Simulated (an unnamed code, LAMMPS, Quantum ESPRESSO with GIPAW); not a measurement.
# Melt-quench, DFT and GIPAW on a model hydrous aluminosilicate glass, part 2 of 3

LAMMPS, the unnamed code and Quantum ESPRESSO with GIPAW; PBE.

So far. Step 1 (Making the glass): After the quench: 4 Li replaced by H on a nearby anion, under-bonded ones first and one H each.

## 3. Field gradients

Quadrupolar couplings follow from the ground-state density, with its shape near the nuclei restored by PAW, so they come from a single point.

This step: DFT, PBE, plane waves, PAW, scalar-relativistic, field gradients; PAW set soft_1, on the relaxed atoms.

The input, input.yaml:

```yaml
crystal:
  lattice:
    - [7.51545378, -0.27879245, 0.07647918]
    - [-0.27879245, 7.29873508, 0.14476595]
    - [0.07647918, 0.14476595, 7.04450563]
  atoms:
    - { symbol: Si, position: [0.2266439, 0.7187165, 0.4942221] }
    - { symbol: Si, position: [0.82751977, 0.18943269, 0.26047688] }
[... 25 atom lines left out ...]
    - { symbol: O, position: [0.81975751, 0.9689305, 0.75050384] }
    - { symbol: O, position: [0.67221009, 0.74490528, 0.44237836] }
    - { symbol: O, position: [0.31403024, 0.19747296, 0.62221965] }
    - { symbol: O, position: [0.9164402, 0.02432488, 0.14098524] }
    - { symbol: O, position: [0.22697207, 0.01000896, 0.93514506] }
    - { symbol: O, position: [0.86794697, 0.64014874, 0.79232516] }
  symmetry: { detect: false }
kpoints:
  mp_grid: { grid: [2, 2, 2] }
scf:
  occupations: { method: fixed }
hamiltonian:
  xc: pbe
  pseudopotentials: { kind: paw, frozen_core: stored, paw: { folder: soft_1 } }
output:
  forces: true
  stress: true
  efg:
    quadrupole_moments_barn: { Al: 0.1466, H: 0.00285783, O: -0.02558 }
  write_density: true
  write_potential: true
  elf: true
  volumetric_format: npy
```

On the command line:

```bash
$ dft run input.yaml --threads 4 --pin off --max-ram 14336MiB --backend cpu --events-out ev --progress --plain --runs-dir out
```

The log of the run:

```text
[... set-up, SCF cycles and energies left out ...]
--- PAW observables at the nuclei: V_zz in 10²¹ V/m², potentials from the cell's mean, atoms counted from 1 ---
  atom   1  Si V_zz =    -2.556132   η = 0.6321   by run symmetry: not_imposed
            electrostatic potential = -1354.509883 V   contact ρ = none
  atom   2  Si V_zz =    +1.771597   η = 0.3687   by run symmetry: not_imposed
            electrostatic potential = -1355.537249 V   contact ρ = none
  atom   3  Si V_zz =    +4.569843   η = 0.9642   by run symmetry: not_imposed
            electrostatic potential = -1354.458358 V   contact ρ = none
  atom   4  Si V_zz =    +4.206735   η = 0.4601   by run symmetry: not_imposed
            electrostatic potential = -1355.170822 V   contact ρ = none
  atom   5  Al V_zz =    -1.243456   η = 0.5796   by run symmetry: not_imposed   C_q = -4.4078 MHz
            electrostatic potential = -1225.624782 V   contact ρ = none
  atom   6  Al V_zz =    -2.375423   η = 0.4365   by run symmetry: not_imposed   C_q = -8.4203 MHz
            electrostatic potential = -1224.357203 V   contact ρ = none
  atom   7  Al V_zz =    +4.295484   η = 0.4318   by run symmetry: not_imposed   C_q = +15.2265 MHz
            electrostatic potential = -1225.712907 V   contact ρ = none
  atom   8  Al V_zz =    +2.477448   η = 0.8135   by run symmetry: not_imposed   C_q = +8.7820 MHz
            electrostatic potential = -1226.026514 V   contact ρ = none
  atom   9  Al V_zz =    +2.985422   η = 0.3741   by run symmetry: not_imposed   C_q = +10.5826 MHz
            electrostatic potential = -1226.607115 V   contact ρ = none
  atom  10  Al V_zz =    -2.961549   η = 0.5762   by run symmetry: not_imposed   C_q = -10.4980 MHz
            electrostatic potential = -1225.716098 V   contact ρ = none
  atom  11  H  V_zz =    +3.645505   η = 0.1038   by run symmetry: not_imposed   C_q = +0.2519 MHz
            electrostatic potential = -34.931666 V   contact ρ = none
  atom  12  H  V_zz =    +3.771684   η = 0.0349   by run symmetry: not_imposed   C_q = +0.2606 MHz
            electrostatic potential = -36.529306 V   contact ρ = none
  atom  13  H  V_zz =    +2.585676   η = 0.1147   by run symmetry: not_imposed   C_q = +0.1787 MHz
            electrostatic potential = -35.769134 V   contact ρ = none
  atom  14  H  V_zz =    +4.098701   η = 0.0683   by run symmetry: not_imposed   C_q = +0.2832 MHz
            electrostatic potential = -35.745053 V   contact ρ = none
  atom  15  O  V_zz =   +12.843979   η = 0.8586   by run symmetry: not_imposed   C_q = -7.9443 MHz
            electrostatic potential = -617.851404 V   contact ρ = none
  atom  16  O  V_zz =    -5.831137   η = 0.4667   by run symmetry: not_imposed   C_q = +3.6067 MHz
            electrostatic potential = -619.935522 V   contact ρ = none
  atom  17  O  V_zz =    +6.674795   η = 0.6057   by run symmetry: not_imposed   C_q = -4.1285 MHz
            electrostatic potential = -620.008797 V   contact ρ = none
  atom  18  O  V_zz =    +7.878686   η = 0.0587   by run symmetry: not_imposed   C_q = -4.8731 MHz
            electrostatic potential = -619.600628 V   contact ρ = none
  atom  19  O  V_zz =    +6.174288   η = 0.9960   by run symmetry: not_imposed   C_q = -3.8189 MHz
            electrostatic potential = -619.767844 V   contact ρ = none
  atom  20  O  V_zz =    -5.587762   η = 0.4682   by run symmetry: not_imposed   C_q = +3.4562 MHz
            electrostatic potential = -619.200926 V   contact ρ = none
  atom  21  O  V_zz =    +7.243562   η = 0.3857   by run symmetry: not_imposed   C_q = -4.4803 MHz
            electrostatic potential = -620.081636 V   contact ρ = none
  atom  22  O  V_zz =    +7.545759   η = 0.2701   by run symmetry: not_imposed   C_q = -4.6672 MHz
            electrostatic potential = -620.104670 V   contact ρ = none
  atom  23  O  V_zz =    +8.483257   η = 0.2224   by run symmetry: not_imposed   C_q = -5.2471 MHz
            electrostatic potential = -619.316364 V   contact ρ = none
  atom  24  O  V_zz =    +5.253350   η = 0.7184   by run symmetry: not_imposed   C_q = -3.2493 MHz
            electrostatic potential = -620.007966 V   contact ρ = none
  atom  25  O  V_zz =    -6.790119   η = 0.2756   by run symmetry: not_imposed   C_q = +4.1998 MHz
            electrostatic potential = -618.603160 V   contact ρ = none
  atom  26  O  V_zz =    -5.057400   η = 0.9988   by run symmetry: not_imposed   C_q = +3.1281 MHz
            electrostatic potential = -619.701754 V   contact ρ = none
  atom  27  O  V_zz =    -9.246105   η = 0.3383   by run symmetry: not_imposed   C_q = +5.7189 MHz
            electrostatic potential = -618.313099 V   contact ρ = none
  atom  28  O  V_zz =   +11.265663   η = 0.6470   by run symmetry: not_imposed   C_q = -6.9681 MHz
            electrostatic potential = -618.652915 V   contact ρ = none
  atom  29  O  V_zz =    +8.435229   η = 0.2475   by run symmetry: not_imposed   C_q = -5.2174 MHz
            electrostatic potential = -619.778564 V   contact ρ = none
  atom  30  O  V_zz =   -12.385127   η = 0.9817   by run symmetry: not_imposed   C_q = +7.6605 MHz
            electrostatic potential = -617.021750 V   contact ρ = none
  atom  31  O  V_zz =    -7.069615   η = 0.7761   by run symmetry: not_imposed   C_q = +4.3727 MHz
            electrostatic potential = -619.296362 V   contact ρ = none
  atom  32  O  V_zz =   -10.718381   η = 0.7563   by run symmetry: not_imposed   C_q = +6.6296 MHz
            electrostatic potential = -617.970422 V   contact ρ = none
  atom  33  O  V_zz =    -4.906548   η = 0.8292   by run symmetry: not_imposed   C_q = +3.0348 MHz
            electrostatic potential = -619.871117 V   contact ρ = none
--- Band table (eV; the first three rows and the last of 8) ---
[...]
```

The job ended after 11 s (4 threads of Arm Neoverse V1, shared host; peak memory 1.2 GiB).

The largest coupling is 15.2 MHz, on Al7 (Al[4]).

ELF in the bc plane at fractional x = 0.845, with atoms of Si and Al and H and O within 0.2 Å of it. It is the smooth field of the valence electrons, not physical close to the nuclei.

Ten even steps from '_' (0.00) to '@' (0.95), each cell a mean:
```
..________..--++==::..::----::________..
--..__________..__..==**######==__..==++
##==::____________--##%%%%%%%%**..==%%%%
####++::__________==##%%****%%++..++%%##
**@@@@**..________--##%%####%%++..**%%++
##@@@@**..________::++##%%%%%%--..##%%##
**##**::....________::==**##==____++%%##
::....::====--________..::::______..====
__..==##%%##++::________________________
__--##%%%%%%**--__________..::..________
__--**%%%%##++::__________::::::....____
__::++####**--..__________........______
....::--==--::......____________________
++==::::::::==++++==::______________::==
%%%%**::::++%%%%%%##==____________..++##
%%%%##----##%%**##%%**..__________::**%%
%%%%##----##%%==**%%**..__......__::##%%
%%##++::::**%%%%%%%%++..__......__..++%%
++++--____==##%%%%**::____....______..++
```
Columns run along b (7.3 Å), rows up along c (7.0 Å). Atoms in or near the plane, at fractional coordinates: Si at (0.19, 0.26), Al at (0.84, 0.98), Al at (0.78, 0.59), H at (0.09, 0.70), O at (0.38, 0.13), O at (0.97, 0.75), O at (0.64, 0.79).

Valence density in the bc plane at fractional x = 0.845, with atoms of Si and Al and H and O within 0.2 Å of it. It is the smooth field of the valence electrons, not physical close to the nuclei.

Values in e/Å³, 10 rows by 16 columns, each cell a mean:
```
0.1 0.1 0.0 0.0 0.0 0.1 0.1 0.1 0.2 0.4 0.5 0.4 0.2 0.1 0.1 0.2
1.3 0.3 0.1 0.0 0.0 0.0 0.0 0.1 0.5 2.5 4.5 2.0 0.5 0.3 0.9 2.1
3.8 1.5 0.4 0.0 0.0 0.0 0.0 0.1 0.3 1.9 3.8 1.9 0.5 0.4 1.9 5.5
0.8 0.6 0.3 0.1 0.0 0.0 0.0 0.0 0.1 0.2 0.4 0.3 0.1 0.2 0.6 1.0
0.1 0.2 0.4 0.6 0.3 0.1 0.0 0.0 0.0 0.0 0.1 0.1 0.1 0.1 0.1 0.1
0.1 0.2 0.8 1.2 0.6 0.2 0.0 0.0 0.0 0.0 0.1 0.1 0.2 0.1 0.1 0.0
0.1 0.2 0.4 0.5 0.4 0.2 0.1 0.0 0.0 0.0 0.0 0.0 0.1 0.1 0.0 0.1
0.8 0.7 0.3 0.2 0.6 1.2 1.3 0.5 0.1 0.0 0.0 0.0 0.0 0.0 0.1 0.4
2.1 1.3 0.5 0.3 1.1 4.4 6.4 2.1 0.3 0.1 0.1 0.1 0.1 0.1 0.3 1.1
0.6 0.3 0.1 0.1 0.3 1.2 1.9 0.8 0.2 0.1 0.1 0.1 0.1 0.1 0.2 0.4
```
Columns run along b (7.3 Å), rows up along c (7.0 Å). Atoms in or near the plane, at fractional coordinates: Si at (0.19, 0.26), Al at (0.84, 0.98), Al at (0.78, 0.59), H at (0.09, 0.70), O at (0.38, 0.13), O at (0.97, 0.75), O at (0.64, 0.79).

## 4. Ground state in pw.x

gipaw.x reads the ground state of pw.x, so the SCF is repeated there with files that carry the core reconstruction and a tight threshold.

A patched development version of Quantum ESPRESSO. The PAW files were made with ld1.x from the pslibrary 1.0.0 recipes, with GIPAW reconstruction switched on.

The input, scf.in:

```
&control
  calculation = 'scf'
  prefix = 'x'
  outdir = './tmp/'
  pseudo_dir = './'
/
&system
  ibrav = 0
  nat = 33
  ntyp = 4
  ecutwfc = 50
  ecutrho = 330
  nbnd = 76
  nosym = .true.
/
&electrons
  conv_thr = 1.0d-09
  mixing_beta = 0.7
  electron_maxstep = 100
/
ATOMIC_SPECIES
  Si 28.085 Si.pbe-n-kjpaw_psl.1.0.0-gipaw.UPF
  Al 26.982 Al.pbe-n-kjpaw_psl.1.0.0-gipaw.UPF
  H 1.008 H.pbe-kjpaw_psl.1.0.0-gipaw.UPF
  O 15.999 O.pbe-n-kjpaw_psl.1.0.0-gipaw.UPF
CELL_PARAMETERS angstrom
  7.51545378 -0.27879245 0.07647918
  -0.27879245 7.29873508 0.14476595
  0.07647918 0.14476595 7.04450563
ATOMIC_POSITIONS crystal
  Si 0.22664390 0.71871650 0.49422210
  Si 0.82751977 0.18943269 0.26047688
  Si 0.28968248 0.22842446 0.86000064
  Si 0.54589786 0.70113243 0.26443260
  Al 0.84076515 0.84004911 0.97773350
  Al 0.13875515 0.93524171 0.18881483
  Al 0.15732867 0.28226514 0.44432385
  Al 0.98344314 0.51347823 0.96681777
  Al 0.47604053 0.27409183 0.18864471
  Al 0.84828583 0.78476504 0.58861632
  H 0.42402724 0.15040162 0.57239066
  H 0.84492737 0.09491374 0.69913735
  H 0.26107668 0.91201744 0.84721221
  H 0.42465037 0.70856638 0.73933527
  O 0.32438456 0.77453298 0.69545555
  O 0.03613352 0.72709434 0.08096394
  O 0.62254800 0.77505543 0.05972032
  O 0.16037124 0.51027955 0.48811062
  O 0.93414539 0.20256339 0.46067697
  O 0.25158419 0.16751835 0.25372381
  O 0.84995744 0.37789634 0.13097046
  O 0.47304988 0.48815569 0.28004488
  O 0.13806912 0.36724325 0.87664212
  O 0.61808703 0.13638789 0.30952207
  O 0.05957998 0.84777581 0.46195814
  O 0.48184514 0.28333756 0.93949996
  O 0.34823327 0.80411579 0.30526814
  O 0.81975751 0.96893050 0.75050384
  O 0.67221009 0.74490528 0.44237836
  O 0.31403024 0.19747296 0.62221965
  O 0.91644020 0.02432488 0.14098524
  O 0.22697207 0.01000896 0.93514506
  O 0.86794697 0.64014874 0.79232516
K_POINTS automatic
  2 2 2 1 1 1
```

On the command line:

```bash
$ mpirun -np 4 pw.x -nk 2 -in scf.in > scf.out
```

The log of the run:

```text
bravais-lattice index     =            0
     lattice parameter (alat)  =      14.2127  a.u.
     unit-cell volume          =    2602.5662 (a.u.)^3
     number of atoms/cell      =           33
     number of atomic types    =            4
     number of electrons       =       152.00
     number of Kohn-Sham states=           76
     kinetic-energy cutoff     =      50.0000  Ry
     charge density cutoff     =     330.0000  Ry
     scf convergence threshold =      1.0E-09
     mixing beta               =       0.7000
     number of iterations used =            8  plain     mixing
     Exchange-correlation= SLA-PW-PBX-PBC
                           (   1   4   3   4   0   0   0)
[...]
Si                4.00    28.08500     Si( 1.00)
     Al                3.00    26.98200     Al( 1.00)
     H                 1.00     1.00800     H ( 1.00)
     O                 6.00    15.99900     O ( 1.00)

     No symmetry found
[...]
number of k points=     4
[...]
Dense  grid:   263465 G-vectors     FFT dimensions: (  90,  80,  80)

     Smooth grid:   124193 G-vectors     FFT dimensions: (  64,  64,  60)

     Check: negative core charge=   -0.000003

     Initial potential from superposition of free atoms

     starting charge     151.9840, renormalised to     152.0000
     Starting wfcs are  120 randomized atomic wfcs

     Self-consistent Calculation

     iteration #  1     ecut=    50.00 Ry     beta= 0.70
     Davidson diagonalization with overlap
     ethr =  1.00E-02,  avg # of iterations =  2.0

     total energy              =   -1217.36331224 Ry
     estimated scf accuracy    <       9.38258170 Ry

     iteration #  2     ecut=    50.00 Ry     beta= 0.70
     Davidson diagonalization with overlap
     ethr =  6.17E-03,  avg # of iterations =  6.8

     total energy              =   -1222.91191047 Ry
     estimated scf accuracy    <       2.50973570 Ry

     iteration #  3     ecut=    50.00 Ry     beta= 0.70
     Davidson diagonalization with overlap
     ethr =  1.65E-03,  avg # of iterations =  4.0

     total energy              =   -1223.01293846 Ry
     estimated scf accuracy    <       0.99360469 Ry

     iteration #  4     ecut=    50.00 Ry     beta= 0.70
     Davidson diagonalization with overlap
     ethr =  6.54E-04,  avg # of iterations =  4.2

     total energy              =   -1223.23959636 Ry
     estimated scf accuracy    <       0.09670606 Ry

     iteration #  5     ecut=    50.00 Ry     beta= 0.70
     Davidson diagonalization with overlap
     ethr =  6.36E-05,  avg # of iterations =  8.2

     total energy              =   -1223.42157682 Ry
     estimated scf accuracy    <       0.14692213 Ry

     iteration #  6     ecut=    50.00 Ry     beta= 0.70
     Davidson diagonalization with overlap
     ethr =  6.36E-05,  avg # of iterations =  1.2

     total energy              =   -1223.38279774 Ry
     estimated scf accuracy    <       0.06104600 Ry

[...]
total energy              =   -1223.42453733 Ry
[...]
iteration # 23     ecut=    50.00 Ry     beta= 0.70
     Davidson diagonalization with overlap
     ethr =  5.06E-12,  avg # of iterations =  8.8

     total energy              =   -1223.42453734 Ry
     estimated scf accuracy    <       0.00000002 Ry

     iteration # 24     ecut=    50.00 Ry     beta= 0.70
     Davidson diagonalization with overlap
     ethr =  5.06E-12,  avg # of iterations =  1.5

     total energy              =   -1223.42453733 Ry
     estimated scf accuracy    <          8.7E-09 Ry

     iteration # 25     ecut=    50.00 Ry     beta= 0.70
     Davidson diagonalization with overlap
     ethr =  5.06E-12,  avg # of iterations =  4.8

     End of self-consistent calculation
     [one-electron energies left out]

!    total energy              =   -1223.42453734 Ry
     total all-electron energy =     -8101.755497 Ry
     estimated scf accuracy    <          2.6E-10 Ry

     The total energy is the sum of the following terms:
     one-electron contribution =    -367.66397101 Ry
     hartree contribution      =     269.96199610 Ry
     xc contribution           =    -188.16585270 Ry
     ewald contribution        =    -405.25849766 Ry
     one-center paw contrib.   =    -532.29821206 Ry

     convergence has been achieved in  25 iterations
[...]
JOB DONE.
```

[end of part 2 of 3]

[Banner, clock, file and message-heading lines were taken out of the pw.x and gipaw.x logs.]

[Logs are printed without paths, hosts, clocks, repeated set-up lines and the standing remarks that a program may print on its own settings, such as how far it seeks lower states.]

[Hosts, paths, dates, database ids (printed as entryN), source tags and the programs' standing remarks are cut or masked in the printed files.]

[Where a shifted k mesh is named, it is that of the shielding runs; field gradients and relaxations by the unnamed code can have run on the unshifted mesh.]

[This study's Quantum ESPRESSO runs used a patched development version (8.0dev).]
